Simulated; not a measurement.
# puckered SnSe bilayer, AA: dipole of the cell against applied field, fitted and tested on a withheld row

System: puckered SnSe bilayer, AA, 4 Sn and 4 Se in the cell. Cell as run: a = 4.268, b = 4.247, c = 26.827 Å, angles 90.0, 90.0, 90.0°, 8 atoms. From the study “Puckered SnSe bilayer (AA) in a perpendicular field”.

Method: plane-wave DFT, PBE-D3(BJ), built-in PAW; response to a field along the normal, atoms held. The program's warnings: xc potential rough in thin density. Semilocal functionals give gaps that are too small, and excitons are not included. Spin-orbit coupling is left out, which matters for the bands of elements this heavy.

The table, with one value held back:

```
applied field (V/Å)  dipole of the cell (e·Å)
               -0.4                   -0.4534
               -0.3                   -0.3399
               -0.2                         ?
               -0.1                   -0.1133
              -0.05                   -0.0566
                  0                    0.0000
               0.05                    0.0566
                0.1                    0.1133
                0.2                    0.2266
                0.3                    0.3399
                0.4                    0.4534
```

What dipole of the cell should the row at applied field = -0.2 V/Å hold? Fit a suitable law to the other rows.

**Law.** In a weak field the induced dipole is proportional to the field, so the points should lie on a straight line whose intercept is the permanent dipole. In symbols, p = c0 + c1 F, with dipole of the cell in e·Å.

**Fit.** Least squares on 10 rows: the means are 0.02 for F and 0.02266 for the value; the sums about the means are Sxx = 0.561 and Sxy = 0.635768. So c1 = Sxy/Sxx = 1.13328 and c0 = 0.02266 − c1 × 0.02 = -5.5258e-6.

```csv
applied field (V/Å),computed,fit,computed − fit
-0.4,-0.4534,-0.45332,-0.00008
-0.3,-0.3399,-0.33999,0.00009
-0.1,-0.1133,-0.11333,0.00003
-0.05,-0.0566,-0.05667,0.00007
0,0.0000,-0.00001,0.00001
0.05,0.0566,0.05666,-0.00006
0.1,0.1133,0.11332,-0.00002
0.2,0.2266,0.22665,-0.00005
0.3,0.3399,0.33998,-0.00008
0.4,0.4534,0.45331,0.00009
```

The slope, 1.13 e Å²/V, is the response of the cell; times 14.40 eV Å it is a polarisability volume α of 16.3 Å³. Over the cell's area of 18.13 Å², 4πα/A = 11.3 Å, which in a slab model is d (1 − 1/ε).

**Prediction.** At applied field = -0.2 V/Å the law predicts -0.22666 e·Å. The computed value is -0.2266 e·Å, within one unit of its last digit of the prediction. The row lies between fitted rows, so this is an interpolation. The miss is of the size of the rounding of the printed values.

Wall times in the study that this comes from, which may hold more runs than are used here (PBE-D3(BJ), SnSe, 8 atoms, k-mesh 10×10×1, cutoff 420 eV), all on 4 threads of Intel Xeon at 2.50GHz (Skylake/Cascade Lake), shared host:

| run | runs | wall time |
| --- | --- | --- |
| SCF, bands and DOS | 1 | 4.6 min |
| SCF and bands | 10 | 3.8 to 5.2 min each |

[Logs are printed without paths, hosts, clocks, repeated set-up lines and the standing remarks that a program may print on its own settings, such as how far it seeks lower states.]

[Hosts, paths, dates, database ids (printed as entryN), source tags and the programs' standing remarks are cut or masked in the printed files.]

[Maps of the electrostatic potential energy from the program leave out the sawtooth potential of an applied field or a dipole correction, so their vacuum need not be flat; planar profiles and work functions include it.]
